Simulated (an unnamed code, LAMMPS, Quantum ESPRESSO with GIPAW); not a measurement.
# 29Si and 17O NMR of a model of silicate glass, part 3 of 3

LAMMPS, the unnamed code and Quantum ESPRESSO with GIPAW; PBE.

So far. Step 3 (Field gradients): The largest coupling is 8.2 MHz, on K8 (K[6]).

### Step 6. Sites, surroundings and shifts

To read the numbers as a spectroscopist would, each atom is sorted by its first and second neighbours.

Shifts follow from reference lines fitted to measured solids with this functional and these files. 29Si: δ = (307.6 − σ) / 1.246, zero at TMS, fitted to 11 measured sites in Al2Si2O5(OH)4, Al2SiO5, BaSiO3, Li2Si2O5, LiAlSi2O6, Mg3Si4O10(OH)2, Na2Si2O5, SiO2 and SrLi2SiO4 and others, with a scatter of 1.4 ppm (standard error over the points kept). Those crystals were relaxed in atoms and cell by the unnamed code on the PAW set used for this model (soft_1). The σ that goes into the line is σ_iso plus the shape term of a spherical sample, 8.1 ppm here. The silicon line rests on four-coordinate oxides alone.

The shieldings hold no macroscopic shape term. Neighbours count within bond cut-offs, each next neighbour once, also across a shared edge; Qn counts bridges to any network cation, and angles are those at anions between two network cations; modifiers count anions within a fixed reach (Li 2.6, Na and Ca 3.0, Sr 3.2, Ba 3.4, K 3.45 Å to O), and bonds to H stay out of an anion's mean; (×n) marks like atoms. Qn is a tetrahedron with n bridging anions; a number in brackets is a coordination number. C_Q is for 17O and 39K.

```csv
atom,surroundings,further,mean bond (Å),bridge angle (°),σ_iso (ppm),span (ppm),δ_iso (ppm),C_Q (MHz),η_Q
Si1,Q1,next 1 Si,1.668,153,390.9,116.0,-73.3,-,-
Si2,Q2,next 2 Si,1.657,148,404.3,155.4,-84.1,-,-
Si3,Q3,next 3 Si,1.648,151,418.7,108.5,-95.6,-,-
Si4,Q2,next 2 Si,1.660,139,394.6,145.2,-76.4,-,-
Si5,Q2,next 2 Si,1.658,142,400.0,153.6,-80.6,-,-
K6,K[6],-,3.038,-,1202.9,20.9,-,1.43,0.28
K7,K[4],-,2.723,-,1171.3,69.6,-,6.29,0.56
K8,K[6],-,2.948,-,1146.5,105.0,-,8.19,0.30
K9,K[8],-,2.875,-,1126.5,55.5,-,-3.24,0.67
K10,K[6],-,2.914,-,1157.4,47.7,-,-3.77,0.89
K11,K[6],-,2.923,-,1155.5,102.9,-,5.26,0.43
K12,K[6],-,2.780,-,1140.6,56.1,-,5.77,0.44
K13,K[6],-,2.814,-,1165.4,70.3,-,2.50,0.87
K14,K[5],-,2.823,-,1179.1,99.1,-,-6.40,0.19
K15,K[6],-,2.818,-,1156.3,53.0,-,2.93,0.49
O16,non-bridging Si-O,near 5 K,1.598,-,154.0,-,-,-3.01,0.41
O17,non-bridging Si-O,near 4 K,1.612,-,131.9,-,-,-2.78,0.29
O18,bridging Si-O-Si,near 4 K,1.706,153,165.9,-,-,-5.57,0.15
O19,non-bridging Si-O,near 4 K,1.635,-,124.0,-,-,-2.97,0.17
O20,bridging Si-O-Si,near 3 K,1.685,165,182.4,-,-,-6.11,0.04
O21,non-bridging Si-O,near 5 K,1.643,-,137.9,-,-,-3.07,0.15
O22,non-bridging Si-O,near 4 K,1.613,-,152.4,-,-,-2.58,0.31
O23,bridging Si-O-Si,near 3 K,1.687,147,175.9,-,-,-5.64,0.29
O24,bridging Si-O-Si,near 3 K,1.703,131,157.0,-,-,-4.92,0.43
O25,bridging Si-O-Si,near 3 K,1.698,137,168.6,-,-,-5.34,0.30
O26,non-bridging Si-O,near 5 K,1.619,-,152.0,-,-,-2.96,0.24
O27,non-bridging Si-O,near 4 K,1.607,-,141.7,-,-,-2.81,0.22
O28,non-bridging Si-O,near 4 K,1.641,-,129.3,-,-,-3.18,0.04
O29,non-bridging Si-O,near 4 K,1.610,-,137.9,-,-,-2.73,0.10
O30,non-bridging Si-O,near 4 K,1.625,-,152.7,-,-,-3.09,0.07
```

Gathered by surroundings (P_Q = |C_Q| (1 + η²/3)^½):

```csv
nucleus,surroundings,atoms,scale,mean (ppm),range (ppm),mean P_Q (MHz)
29Si,Q1,1,δ_iso,-73.3,-,-
29Si,Q2,3,δ_iso,-80.4,-84.1 to -76.4,-
29Si,Q3,1,δ_iso,-95.6,-,-
17O,non-bridging Si-O,10,σ_iso,141.4,124.0 to 154.0,2.94
17O,bridging Si-O-Si,5,σ_iso,169.9,157.0 to 182.4,5.58
39K,K[8],1,σ_iso,1126.5,-,3.47
39K,K[6],7,σ_iso,1160.7,1140.6 to 1202.9,4.46
39K,K[4],1,σ_iso,1171.3,-,6.61
39K,K[5],1,σ_iso,1179.1,-,6.44
```

Simulated spectrum: 29Si MAS at 12.5 kHz, 14.1 T (119.4 MHz), lines broadened by 6 ppm; rigid lattice, with dipolar and J couplings left out.

δ (ppm), intensity and a bar:
```
     64.7       0.00 
     56.1       0.00 
     47.6       0.00 
     39.0       0.00 
     30.5       0.02 #
     22.0       0.03 #
     13.4       0.00 
      4.9       0.00 
     -3.7       0.00 
    -12.2       0.00 
    -20.8       0.00 
    -29.3       0.00 
    -37.8       0.00 
    -46.4       0.00 
    -54.9       0.01 
    -63.5       0.02 #
    -72.0       0.65 ###################
    -75.6       1.00 ##############################
    -80.6       0.93 ############################
    -89.1       0.16 #####
    -95.5       0.57 #################
    -97.7       0.42 ############
   -106.2       0.01 
   -114.7       0.00 
   -123.3       0.00 
   -131.8       0.00 
   -140.4       0.00 
   -148.9       0.00 
   -157.5       0.00 
   -166.0       0.00 
   -174.5       0.01 
   -183.1       0.03 #
   -191.6       0.01 
   -200.2       0.01 
   -208.7       0.00 
   -217.3       0.00 
   -225.8       0.00 
   -233.6       0.00
```

Well-separated maxima, weaker and overlapping ones left out (ppm: height): -75.6: 1.00, -95.5: 0.57. Spinning sidebands lie 105 ppm apart.

### Step 7. Summary of results

| Property | Result |
| --- | --- |
| non-bridging anions per network cation | 2.00 |
| 29Si in Q1 | 1 atom, mean δ_iso -73.3 ppm |
| 29Si in Q2 | 3 atoms, mean δ_iso -80.4 ppm |
| 29Si in Q3 | 1 atom, mean δ_iso -95.6 ppm |
| 17O, non-bridging Si-O | 10 atoms, mean σ_iso 141.4 ppm, mean P_Q 2.94 MHz |
| 17O, bridging Si-O-Si | 5 atoms, mean σ_iso 169.9 ppm, mean P_Q 5.58 MHz |
| 39K, K with 8 neighbours | 1 atom, mean σ_iso 1126.5 ppm, mean P_Q 3.47 MHz |
| 39K, K with 6 neighbours | 7 atoms, mean σ_iso 1160.7 ppm, mean P_Q 4.46 MHz |
| 39K, K with 4 neighbours | 1 atom, mean σ_iso 1171.3 ppm, mean P_Q 6.61 MHz |
| 39K, K with 5 neighbours | 1 atom, mean σ_iso 1179.1 ppm, mean P_Q 6.44 MHz |

The 30 atoms fall into 9 classes of surroundings; 29Si covers δ_iso -95.6 to -73.3 ppm over Q1, Q2 and Q3. The mean 29Si shift falls with the number of bridging anions, by 7 to 15 ppm per bridge from Q1 to Q3, the order on which Qn assignments rest, though with so few atoms angles weigh in as well. Non-bridging oxygens have smaller couplings than bridging ones (mean P_Q 2.9 against 5.6 MHz), as their bonds to the modifiers are more ionic. The 39K classes overlap, and bond length explains only part of their spread (correlation with the shift (read from the shieldings) -0.27 over 10 atoms). The cell grew by 8.8 % in volume. The shares of structural units belong to this one small cell, cooled at 20 K/ps, and are not those of a real glass; strain and the lack of motion tend to raise C_Q of tetrahedral and modifier sites. In tests on four oxide crystals this set-up gave field gradients 4 to 9 % above those of a second PAW code at oxygen, and 6 % below at Al in corundum. The response used a single k-point, (¼, ¼, ¼). In tests on three oxide cells of about 25 atoms that left errors of 1 to 3.5 ppm on Si and Al, under 1 ppm on B, Li and H and 5 to 12 ppm on O (r.m.s., against a shifted 2×2×2 mesh); other nuclei were not tested. Spans missed by up to 10 ppm on Si and Al and by tens of ppm on O, so none are given for anions.

Wall times in the study that this comes from, which may hold more runs than are used here (K2SiO3, 30 atoms), on shared hosts:

| program | run | level | k-mesh | cutoff | hardware | wall time |
| --- | --- | --- | --- | --- | --- | --- |
| unnamed code | cell relaxation | PBE | 2×2×2 | 420 eV | 4 threads of Arm Neoverse V2 | 4.6 min |
| unnamed code | SCF and fields at the nuclei | PBE | 2×2×2 | 420 eV | 4 threads of Arm Neoverse V2 | 13 s |

Each time is that of one step. Some steps read the files of earlier runs, which need not all be listed here.

[Banner, clock, file and message-heading lines were taken out of the pw.x and gipaw.x logs.]

[Logs are printed without paths, hosts, clocks, repeated set-up lines and the standing remarks that a program may print on its own settings, such as how far it seeks lower states.]

[Hosts, paths, dates, database ids (printed as entryN), source tags and the programs' standing remarks are cut or masked in the printed files.]

[Where a shifted k mesh is named, it is that of the shielding runs; field gradients and relaxations by the unnamed code can have run on the unshifted mesh.]

[This study's Quantum ESPRESSO runs used a patched development version (8.0dev).]
